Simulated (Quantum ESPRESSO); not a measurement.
# Carriers in Cd2SeS (invented, CuAu-ordered zincblende type), part 3 of 7

How do electrons and holes move in Cd2SeS (invented, CuAu-ordered zincblende type)? Find the band edges, their curvature and the transport coefficients against doping.

Quantum ESPRESSO 7.5; DFT PBE, scalar-relativistic, plane waves, GBRV ultrasoft pseudopotentials.

So far, gap on the ground-state mesh (eV): step 2 (a first look on a coarse mesh) 0.798; step 3 (relaxing the structure) 0.684. The relaxed cell has a = 4.284, c = 6.058 Å (conventional setting).

### 4. Ground state

The self-consistent density of the unstrained cell, on which its band runs build.

The input, scf.in:

```
&CONTROL
  calculation = 'scf'
  prefix      = 'x'
  outdir      = './tmp'
  pseudo_dir  = './pseudo'
  tprnfor     = .true.
  tstress     = .true.
/
&SYSTEM
  ibrav       = 0
  nat         = 4
  ntyp        = 3
  ecutwfc     = 40.0
  ecutrho     = 240.0
  occupations = 'fixed'
  nbnd        = 20
/
&ELECTRONS
  conv_thr         = 1.0d-12
  mixing_beta      = 0.7
  electron_maxstep = 100
/
ATOMIC_SPECIES
 S      32.0600  S.upf
 Se     78.9710  Se.upf
 Cd    112.4140  Cd.upf
CELL_PARAMETERS angstrom
     4.284436359    0.000000000    0.000000000
     0.000000000    4.284436359    0.000000000
     0.000000000    0.000000000    6.058352114
ATOMIC_POSITIONS crystal
 S      0.000000000   0.000000000   0.000000000
 Se     0.500000000   0.500000000   0.500000000
 Cd     0.000000000   0.500000000   0.238028910
 Cd     0.500000000   0.000000000   0.761971090
K_POINTS automatic
 6 6 4 0 0 0
```

Started as:

```sh
OMP_NUM_THREADS=1 mpirun -n 4 pw.x -nk 4 -in scf.in > scf.out
```

What it wrote:

```text
[banner, memory and clock lines left out]
Program PWSCF v.7.5

     Message from routine setup:
     using ibrav=0 with symmetry is DISCOURAGED, use correct ibrav instead

     G-vector sticks info

     bravais-lattice index     =            0
     lattice parameter (alat)  =       8.0964  a.u.
     unit-cell volume          =     750.4789 (a.u.)^3
     number of atoms/cell      =            4
     number of atomic types    =            3
     number of electrons       =        36.00
     number of Kohn-Sham states=           20
     kinetic-energy cutoff     =      40.0000  Ry
     charge density cutoff     =     240.0000  Ry
     scf convergence threshold =      1.0E-12
     mixing beta               =       0.7000
     number of iterations used =            8  plain     mixing
     Exchange-correlation= SLA  PW   PBE  PBE
                           (   1   4   3   4   0   0   0)

     celldm(1)=   8.096411  celldm(2)=   0.000000  celldm(3)=   0.000000
     celldm(4)=   0.000000  celldm(5)=   0.000000  celldm(6)=   0.000000

     crystal axes: (cart. coord. in units of alat)
               a(1) = (   1.000000   0.000000   0.000000 )
               a(2) = (   0.000000   1.000000   0.000000 )
               a(3) = (   0.000000   0.000000   1.414037 )

     reciprocal axes: (cart. coord. in units 2 pi/alat)
               b(1) = (  1.000000  0.000000  0.000000 )
               b(2) = (  0.000000  1.000000  0.000000 )
               b(3) = (  0.000000  0.000000  0.707195 )

     PseudoPot. # 1 for S  read from file:
     ./pseudo/S.upf
     Pseudo is Ultrasoft + core correction, Zval =  6.0
     Using radial grid of  907 points,  6 beta functions with:
                l(1) =   0
                l(2) =   0
                l(3) =   1
                l(4) =   1
                l(5) =   2
                l(6) =   2
     Q(r) pseudized with  8 coefficients,  rinner =    1.300   1.300   1.300
                                                       1.300   1.300

     PseudoPot. # 2 for Se read from file:
     ./pseudo/Se.upf
     Pseudo is Ultrasoft + core correction, Zval =  6.0
     Using radial grid of  877 points,  6 beta functions with:
                l(1) =   0
                l(2) =   0
                l(3) =   1
                l(4) =   1
                l(5) =   2
                l(6) =   2
     Q(r) pseudized with  8 coefficients,  rinner =    1.300   1.300   1.300
                                                       1.300   1.300

     PseudoPot. # 3 for Cd read from file:
     ./pseudo/Cd.upf
     Pseudo is Ultrasoft + core correction, Zval = 12.0
     Using radial grid of  889 points,  6 beta functions with:
                l(1) =   0
                l(2) =   0
                l(3) =   1
                l(4) =   1
                l(5) =   2
                l(6) =   2
     Q(r) pseudized with  6 coefficients,  rinner =    1.000   1.000   1.000
                                                       1.000   1.000

     atomic species   valence    mass     pseudopotential
     S                 6.00    32.06000     S ( 1.00)
     Se                6.00    78.97100     Se( 1.00)
     Cd               12.00   112.41400     Cd( 1.00)

      8 Sym. Ops. (no inversion) found

   Cartesian axes

     site n.     atom                  positions (alat units)
         1        S      tau(   1) = (   0.0000000   0.0000000   0.0000000  )
         2        Se     tau(   2) = (   0.5000000   0.5000000   0.7070186  )
         3        Cd     tau(   3) = (   0.0000000   0.5000000   0.3365817  )
         4        Cd     tau(   4) = (   0.5000000   0.0000000   1.0774554  )

     number of k points=    30
                       cart. coord. in units 2pi/alat
        k(    1) = (   0.0000000   0.0000000   0.0000000), wk =   0.0138889
        k(    2) = (   0.0000000   0.0000000   0.1767988), wk =   0.0277778
        k(    3) = (   0.0000000   0.0000000  -0.3535975), wk =   0.0138889
        k(    4) = (   0.0000000   0.1666667   0.0000000), wk =   0.0555556
        k(    5) = (   0.0000000   0.1666667   0.1767988), wk =   0.1111111
        k(    6) = (   0.0000000   0.1666667  -0.3535975), wk =   0.0555556
        k(    7) = (   0.0000000   0.3333333   0.0000000), wk =   0.0555556
        k(    8) = (   0.0000000   0.3333333   0.1767988), wk =   0.1111111
        k(    9) = (   0.0000000   0.3333333  -0.3535975), wk =   0.0555556
        k(   10) = (   0.0000000  -0.5000000   0.0000000), wk =   0.0277778
        k(   11) = (   0.0000000  -0.5000000   0.1767988), wk =   0.0555556
        k(   12) = (   0.0000000  -0.5000000  -0.3535975), wk =   0.0277778
        k(   13) = (   0.1666667   0.1666667   0.0000000), wk =   0.0555556
        k(   14) = (   0.1666667   0.1666667   0.1767988), wk =   0.1111111
        k(   15) = (   0.1666667   0.1666667  -0.3535975), wk =   0.0555556
        k(   16) = (   0.1666667   0.3333333   0.0000000), wk =   0.1111111
[...]
k(   23) = (   0.3333333   0.3333333   0.1767988), wk =   0.1111111
        k(   24) = (   0.3333333   0.3333333  -0.3535975), wk =   0.0555556
        k(   25) = (   0.3333333  -0.5000000   0.0000000), wk =   0.0555556
        k(   26) = (   0.3333333  -0.5000000   0.1767988), wk =   0.1111111
        k(   27) = (   0.3333333  -0.5000000  -0.3535975), wk =   0.0555556
        k(   28) = (  -0.5000000  -0.5000000   0.0000000), wk =   0.0138889
        k(   29) = (  -0.5000000  -0.5000000   0.1767988), wk =   0.0277778
        k(   30) = (  -0.5000000  -0.5000000  -0.3535975), wk =   0.0138889

     Dense  grid:    47029 G-vectors     FFT dimensions: (  40,  40,  60)

     Smooth grid:    25739 G-vectors     FFT dimensions: (  36,  36,  48)

     Check: negative core charge=   -0.000001

     Initial potential from superposition of free atoms

     starting charge      34.9998, renormalised to      36.0000

     negative rho (up, down):  4.405E-02 0.000E+00
     Starting wfcs are   26 randomized atomic wfcs

     per-process dynamical memory:    67.3 Mb

     Self-consistent Calculation

     iteration #  1     ecut=    40.00 Ry     beta= 0.70
     Davidson diagonalization with overlap
     ethr =  1.00E-02,  avg # of iterations =  2.0

     Threshold (ethr) on eigenvalues was too large:
     Diagonalizing with lowered threshold

     Davidson diagonalization with overlap
     ethr =  5.50E-04,  avg # of iterations =  2.0

     negative rho (up, down):  4.244E-02 0.000E+00

     total energy              =    -297.24238182 Ry
     estimated scf accuracy    <       0.20271743 Ry

     iteration #  2     ecut=    40.00 Ry     beta= 0.70
     Davidson diagonalization with overlap
[...]
iteration #  9     ecut=    40.00 Ry     beta= 0.70
     Davidson diagonalization with overlap
     ethr =  1.32E-09,  avg # of iterations =  2.9

     negative rho (up, down):  4.399E-02 0.000E+00

     total energy              =    -297.33278648 Ry
     estimated scf accuracy    <          5.7E-09 Ry

     iteration # 10     ecut=    40.00 Ry     beta= 0.70
     Davidson diagonalization with overlap
     ethr =  1.59E-11,  avg # of iterations =  9.9

     negative rho (up, down):  4.399E-02 0.000E+00

     total energy              =    -297.33278651 Ry
     estimated scf accuracy    <          1.5E-09 Ry

     iteration # 11     ecut=    40.00 Ry     beta= 0.70
     Davidson diagonalization with overlap
     ethr =  4.09E-12,  avg # of iterations =  2.0

     negative rho (up, down):  4.399E-02 0.000E+00

     total energy              =    -297.33278651 Ry
     estimated scf accuracy    <          7.4E-11 Ry

     iteration # 12     ecut=    40.00 Ry     beta= 0.70
     Davidson diagonalization with overlap
     ethr =  2.05E-13,  avg # of iterations =  5.8

     negative rho (up, down):  4.399E-02 0.000E+00

     total energy              =    -297.33278651 Ry
     estimated scf accuracy    <          1.6E-11 Ry

     iteration # 13     ecut=    40.00 Ry     beta= 0.70
     Davidson diagonalization with overlap
     ethr =  1.00E-13,  avg # of iterations =  2.1

     negative rho (up, down):  4.399E-02 0.000E+00

     End of self-consistent calculation

          k = 0.0000 0.0000 0.0000 (  3227 PWs)   bands (ev):

    -7.3580  -6.8794  -2.7985  -2.7985  -2.7961  -2.6133  -2.5344  -2.5344
    -2.4331  -2.4323  -2.3675  -2.0698   1.0501   3.1116   3.1116   4.8514
     4.8978   4.8978   5.5820   8.2951

          k = 0.0000 0.0000 0.1768 (  3195 PWs)   bands (ev):

    -7.2897  -6.9466  -2.7655  -2.7655  -2.7546  -2.6028  -2.5769  -2.5769
    -2.4457  -2.4239  -2.3759  -2.2355   1.4871   3.3118   3.3118   3.7350
     4.6111   4.6111   6.8112   8.4779

          k = 0.0000 0.0000-0.3536 (  3224 PWs)   bands (ev):

    -7.1544  -7.0809  -2.6976  -2.6976  -2.6544  -2.6544  -2.6524  -2.6247
    -2.4670  -2.4102  -2.4059  -2.3896   2.4635   2.5199   3.6645   3.6645
     4.1779   4.1779   8.1147   8.1595

          k = 0.0000 0.1667 0.0000 (  3194 PWs)   bands (ev):

    -7.2967  -6.8812  -2.7820  -2.7682  -2.7462  -2.6219  -2.5540  -2.5231
    -2.4368  -2.4281  -2.3823  -2.0115   1.0823   2.7141   3.2522   3.7400
     4.5623   4.8332   6.6321   8.6532

          k = 0.0000 0.1667 0.1768 (  3202 PWs)   bands (ev):

    -7.2372  -6.9386  -2.7612  -2.7564  -2.6753  -2.6367  -2.5957  -2.5316
    -2.4378  -2.4261  -2.3837  -2.1602   1.3479   2.8890   3.1806   3.4277
     4.5958   4.6201   7.0611   8.7147

          k = 0.0000 0.1667-0.3536 (  3200 PWs)   bands (ev):

    -7.1228  -7.0510  -2.7191  -2.7025  -2.6927  -2.6640  -2.5454  -2.5366
    -2.4351  -2.4090  -2.3931  -2.3700   1.9646   2.1028   3.7232   3.7593
     4.0722   4.2410   8.0912   8.2152

          k = 0.0000 0.3333 0.0000 (  3200 PWs)   bands (ev):

    -7.1508  -6.9054  -2.7382  -2.7157  -2.6518  -2.6050  -2.5734  -2.4684
    -2.4447  -2.4120  -2.4052  -1.9982   1.1276   2.3022   2.5970   3.6070
     3.8123   4.6286   7.7744   8.9382

          k = 0.0000 0.3333 0.1768 (  3205 PWs)   bands (ev):

    -7.1166  -6.9364  -2.7321  -2.7235  -2.6704  -2.6396  -2.4797  -2.4584
    -2.4282  -2.4137  -2.4010  -2.0606   0.9718   1.8277   3.1099   3.7065
     4.2524   4.5203   7.4595   8.6194

          k = 0.0000 0.3333-0.3536 (  3210 PWs)   bands (ev):

[...]
4.1055   4.3729   7.6722   7.8267

          k = 0.0000-0.5000 0.0000 (  3208 PWs)   bands (ev):

[...]
3.8926   4.4168   8.6111   8.7358

          k = 0.0000-0.5000 0.1768 (  3200 PWs)   bands (ev):

[...]
3.9002   4.4294   7.9569   8.1250

          k = 0.0000-0.5000-0.3536 (  3244 PWs)   bands (ev):

[...]
4.1974   4.4420   7.3607   7.5544

          k = 0.1667 0.1667 0.0000 (  3205 PWs)   bands (ev):

[...]
4.3537   4.3901   7.2876   9.5320

          k = 0.1667 0.1667 0.1768 (  3201 PWs)   bands (ev):

[...]
4.0721   4.5909   7.5598   9.2608

          k = 0.1667 0.1667-0.3536 (  3192 PWs)   bands (ev):

[...]
4.1198   4.3496   8.4015   8.4487

          k = 0.1667 0.3333 0.0000 (  3198 PWs)   bands (ev):

[...]
3.7559   4.1086   8.1923   9.5234

          k = 0.1667 0.3333 0.1768 (  3200 PWs)   bands (ev):

[...]
k = 0.1667 0.3333-0.3536 (  3196 PWs)   bands (ev):

[...]
k = 0.1667-0.5000 0.0000 (  3220 PWs)   bands (ev):

[...]
k = 0.1667-0.5000 0.1768 (  3204 PWs)   bands (ev):

[...]
k = 0.1667-0.5000-0.3536 (  3200 PWs)   bands (ev):

[...]
k = 0.3333 0.3333 0.0000 (  3238 PWs)   bands (ev):

[...]
k = 0.3333 0.3333 0.1768 (  3206 PWs)   bands (ev):

[...]
3.5547   3.6430   8.8189   8.9907

          k = 0.3333 0.3333-0.3536 (  3206 PWs)   bands (ev):

[...]
3.7731   3.7912   9.0360   9.1232

          k = 0.3333-0.5000 0.0000 (  3222 PWs)   bands (ev):

[...]
3.1548   3.3702   8.4619   8.9005

          k = 0.3333-0.5000 0.1768 (  3228 PWs)   bands (ev):

[...]
3.3733   3.4935   8.7386   8.8521

          k = 0.3333-0.5000-0.3536 (  3192 PWs)   bands (ev):

    -6.9397  -6.8786  -2.6606  -2.6478  -2.6276  -2.5941  -2.4607  -2.4587
    -2.4188  -2.4170  -2.0277  -1.9771   1.0256   1.1322   2.6013   2.8477
     3.4124   3.4598   9.2313   9.3967

          k =-0.5000-0.5000 0.0000 (  3176 PWs)   bands (ev):

    -6.9090  -6.8506  -2.6157  -2.6157  -2.5556  -2.5340  -2.5340  -2.5116
    -2.3701  -2.3701  -2.1209  -2.0365   1.0373   1.0373   2.9927   3.1554
     3.1554   3.3010   8.0756   8.4781

          k =-0.5000-0.5000 0.1768 (  3228 PWs)   bands (ev):

    -6.9097  -6.8509  -2.6157  -2.6157  -2.6027  -2.5445  -2.5071  -2.5071
    -2.3880  -2.3880  -2.0412  -1.9804   1.0762   1.0762   2.8574   2.9884
     2.9884   3.0833   8.8451   9.0897

          k =-0.5000-0.5000-0.3536 (  3208 PWs)   bands (ev):

    -6.9103  -6.8512  -2.6394  -2.6157  -2.6157  -2.5721  -2.4621  -2.4621
    -2.4234  -2.4234  -1.9705  -1.9290   1.1205   1.1205   2.7308   2.8252
     2.8252   2.8890   9.8105   9.8105

     highest occupied, lowest unoccupied level (ev):     4.8978    5.5820

!    total energy              =    -297.33278651 Ry
     estimated scf accuracy    <          3.0E-13 Ry

     The total energy is the sum of the following terms:
     one-electron contribution =     -84.46670559 Ry
     hartree contribution      =      68.23697679 Ry
     xc contribution           =    -116.92599592 Ry
     ewald contribution        =    -164.17706178 Ry

     convergence has been achieved in  13 iterations

     negative rho (up, down):  4.399E-02 0.000E+00

     Forces acting on atoms (cartesian axes, Ry/au):

     atom    1 type  1   force =     0.00000000    0.00000000    0.00000000
     atom    2 type  2   force =     0.00000000    0.00000000    0.00000000
     atom    3 type  3   force =     0.00000000    0.00000000    0.00002050
     atom    4 type  3   force =     0.00000000    0.00000000   -0.00002050

     Total force =     0.000029     Total SCF correction =     0.000002

     Computing stress (Cartesian axis) and pressure

     negative rho (up, down):  4.399E-02 0.000E+00
          total   stress  (Ry/bohr**3)                   (kbar)     P=        0.85
   0.00000589   0.00000000   0.00000000            0.87        0.00        0.00
   0.00000000   0.00000589   0.00000000            0.00        0.87        0.00
   0.00000000   0.00000000   0.00000551            0.00        0.00        0.81

     XML data file, charge density, pseudopotentials, collected wavefunctions
```

Wall time 32 s (4 MPI ranks of Arm Neoverse N1, shared host); peak memory 0.12 GiB.

At this level the gap is 0.68 eV on the k-mesh of the self-consistent run, which can miss the band edges.

[end of part 3 of 7]

[Launcher and loader lines and one remark on files are left out of these logs.]

[Logs are printed without paths, hosts, clocks, repeated set-up lines and the standing remarks that a program may print on its own settings, such as how far it seeks lower states.]

[Hosts, paths, dates, database ids (printed as entryN), source tags and the programs' standing remarks are cut or masked in the printed files.]
